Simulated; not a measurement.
# ZrS2 (1T monolayer): a many-body input that goes wrong, and its mend

A first try at the G0W0 gap of ZrS2 (1T monolayer), what the program said, and an input that works.

Program: an electronic-structure code. Level of theory: G0W0 on LDA, plane waves, PAW. Results are calculated unless marked as measured.

### 1. Set-up

The cell holds 3 atoms: 1 Zr and 2 S. Cell: a = 3.611 Å, b = 3.611 Å, c = 28.900 Å, α = 90.0°, β = 90.0°, γ = 120.0°. Vacuum lies along c.

The structure was relaxed with LDA. The runs that relaxed it are not among those shown. The default PAW set here is soft_2. Its files were made with PBE. The Coulomb interaction is cut off across the vacuum.

### 2. First try

input.yaml

```yaml
crystal:
  lattice:
    - [3.6110148621, 0.0, 0.0]
    - [-1.8055074311, 3.127230604, 0.0]
    - [0.0, 0.0, 28.9]
  atoms:
    - { symbol: Zr, position: [0.0, 0.0, 0.5] }
    - { symbol: S, position: [0.3333333333, 0.6666666667, 0.5497185751] }
    - { symbol: S, position: [0.6666666667, 0.3333333333, 0.4502814249] }
  periodic: [true, true, false]
kpoints:
  mp_grid: { grid: [6, 6, 1] }
hamiltonian:
  xc: lda
scf:
  occupations: { method: fixed }
gw:
  n_empty_bands: 344
  ecut_chi: 3000
  qp_bands: [v2, c2]
  qp_kpoints: band_edges
  screening: { model: contour_deformation }
  ecutfock_ratio: 1
```

Started as:

```console
$ dft run input.yaml --threads 3 --pin off --max-ram 92160MiB --backend cpu --events-out ev --progress --plain --runs-dir out
```

Numbers of over 12 decimals in the logs are rounded to 6 here.

Output:

```text
Error: inconsistent input (gw.ecut_chi, gw.ecutfock_ratio, basis.ecutwfc): ecut_chi = 3000.000 eV exceeds the pair-density box cutoff, ecutfock_ratio times the 420.000 eV up to which the run holds plane waves, 420.000 eV; raise gw.ecutfock_ratio or lower gw.ecut_chi
```

The job ended after 0.13 s (3 threads of AMD EPYC 7R13 (Zen 3), shared host; peak memory 0.091 GiB).

**What went wrong?**

The program refused the input before any cycle.

The program's message: “Error: inconsistent input (gw.ecut_chi, gw.ecutfock_ratio, basis.ecutwfc): ecut_chi = 3000.000 eV exceeds the pair-density box cutoff, ecutfock_ratio times the 420.000 eV up to which the run holds pla …”

The fault: screening cutoff above the basis. The screening basis can't pass the cutoff that the input grants to pair densities.

### 3. A better input

Now the one-shot GW correction: screening in the RPA, then the self-energy of the levels asked for.

input.yaml: that of step 2 with these lines changed.

```diff
@@ -17,4 +17,4 @@
 gw:
-  n_empty_bands: 344
-  ecut_chi: 3000
+  n_empty_bands: 397
+  ecut_chi: 66.0
   qp_bands: [v2, c2]
@@ -22,2 +22 @@
   screening: { model: contour_deformation }
-  ecutfock_ratio: 1
```

Started as:

```console
$ dft run input.yaml --threads 3 --pin off --max-ram 92160MiB --backend cuda --events-out ev --progress --plain --runs-dir out --devices 1 --max-vram 13GiB
```

Output:

```text
GPUs: using 1 of 1 available (devices: 1).
[...]
device memory: the entry about to start is reckoned to put 2.0 GiB on a device that reports 53.0 GiB free (of which the cap on the GPU budget leaves the run 13.0 GiB)
GPU FFT provider: cuFFT
GPU libraries: cuBLAS 13.8.2, cuFFT 12.4.0, cuSOLVER 12.3.4
Crystal: 3 atoms, lattice volume = 326.353 Å³
Basis set: ecut = 420 eV, 6301 PW (Γ)
Bands: 16, of which v1, the nominal top of the filled ones, is band 12 counted from 1 (11 counted from 0)
Symmetry: 12 space group operations
[...]
k-points: 7 of 36
[...]
GPU buffer pool allocated for 125000 grid points (all kernels)
GPU transforms: local potential and band sums: pruned to the plane-wave sphere, on 25×25×200
[...]
SCF iter   1: F=—  HF=-5821.121701 eV  |F-HF|=—  |Δ(HF+E_count)|=         —  Δρ=2.90e-3  dr2=3.78e-2  ethr=1.77e-3  ⟨swp⟩=7.6  Hψ=727  notcnv=0  defer=14
[...]
0    11     -6.5022   -18.1489     1.7551   -16.1531  0.7077    -6.7451    -6.7428  root
     0    12     -6.5022   -18.1489     1.7551   -16.1531  0.7077    -6.7451    -6.7428  root
     0    13     -4.9458   -10.5045    -4.7594   -16.2747  0.7107    -3.8725    -3.9350  root
     0    14     -4.9458   -10.5045    -4.7594   -16.2747  0.7107    -3.8725    -3.9350  root
     1    11     -7.1335   -17.6075     1.6196   -15.7752  0.7021    -7.3481    -7.3462  root
     1    12     -7.0019   -17.5295     2.1312   -15.0767  0.6954    -7.3283    -7.3235  root
     1    13     -4.9320   -10.3377    -4.4720   -15.7432  0.7101    -3.9428    -3.9985  root
     1    14     -4.1394   -11.0067    -4.8537   -16.8204  0.6948    -3.1150    -3.1795  root
[...]
5    11     -8.4146   -17.9519     2.4710   -15.1923  0.6700    -8.7070    -8.7031  root
     5    12     -7.6898   -17.8886     2.4043   -15.1508  0.6828    -8.0295    -8.0232  root
     5    13     -4.7112   -10.4539    -4.3546   -15.6925  0.7041    -3.7766    -3.8272  root
     5    14     -3.4618   -10.5844    -5.2677   -16.8270  0.6826    -2.4269    -2.4870  root
[key lines of the parts left out:]
SCF converged after 8 iterations
Free energy (F): -5821.115101 eV
Fermi energy:    -6.502166 eV
```

Wall time 21 s (1 × NVIDIA H100 80GB HBM3 (shared by 6 runs) with 3 threads); peak memory 1.7 GiB.

Reading the cycles: dr2 is the Hartree energy of the density residual (eV), the measure of convergence; HF is the Harris–Foulkes estimate of the energy, which meets the free energy F at convergence.

Numbers from this step:

```yaml
bands_summed: 409
plane_waves_in_the_screening_matrix: 417
q_points_in_the_mesh: 36
g0w0_gap_on_the_mesh: 2.079 eV
k_of_the_valence_top: 0, 0, 0
k_of_the_conduction_bottom: 0, -0.5, 0
starting_gap_on_the_mesh: 0.9784 eV
z_at_the_valence_top: 0.7077
z_at_the_conduction_bottom: 0.7136
least_direct_g0w0_gap_on_the_computed_points: 2.808 eV
```

The gap on the mesh goes from 0.98 eV to 2.08 eV, a correction of +1.10 eV. Between the two edge states, bare exchange in place of the xc potential would open the gap by 6.81 eV, and correlation takes back 5.71 eV.

### 4. Outcome

```json
{
 "first try": "refused after 0.13 s",
 "better run": "G0W0 gap on the mesh 2.08 eV (6×6×1 mesh, 397 empty bands, screening to 66 eV)"
}
```

**Reading.** The second run differs in: empty bands, screening cutoff (eV) and ecutfock ratio. Bands and cutoff are finite, so the gap is not at the basis limit. The miss can reach some tenths of an eV and take either sign; the mesh is an error of its own. The mesh in the plane is coarse for a sheet; gap and any exciton binding can still move on denser ones. The many-body steps are scalar-relativistic: spin-orbit coupling is not in them.

[Paths, hosts, dates, memory and timing lines, banners, echoed tables and standing remarks are left out of the program output.]

[Logs are printed without paths, hosts, clocks, repeated set-up lines and the standing remarks that a program may print on its own settings, such as how far it seeks lower states.]

[Runs of the session that timed out or met a known fault of the program may be left out.]

[Cells called generated may have been cut or substituted from an entry of the Crystallography Open Database or the Materials Project.]

[Hosts, paths, dates, database ids (printed as entryN), source tags and the programs' standing remarks are cut or masked in the printed files.]
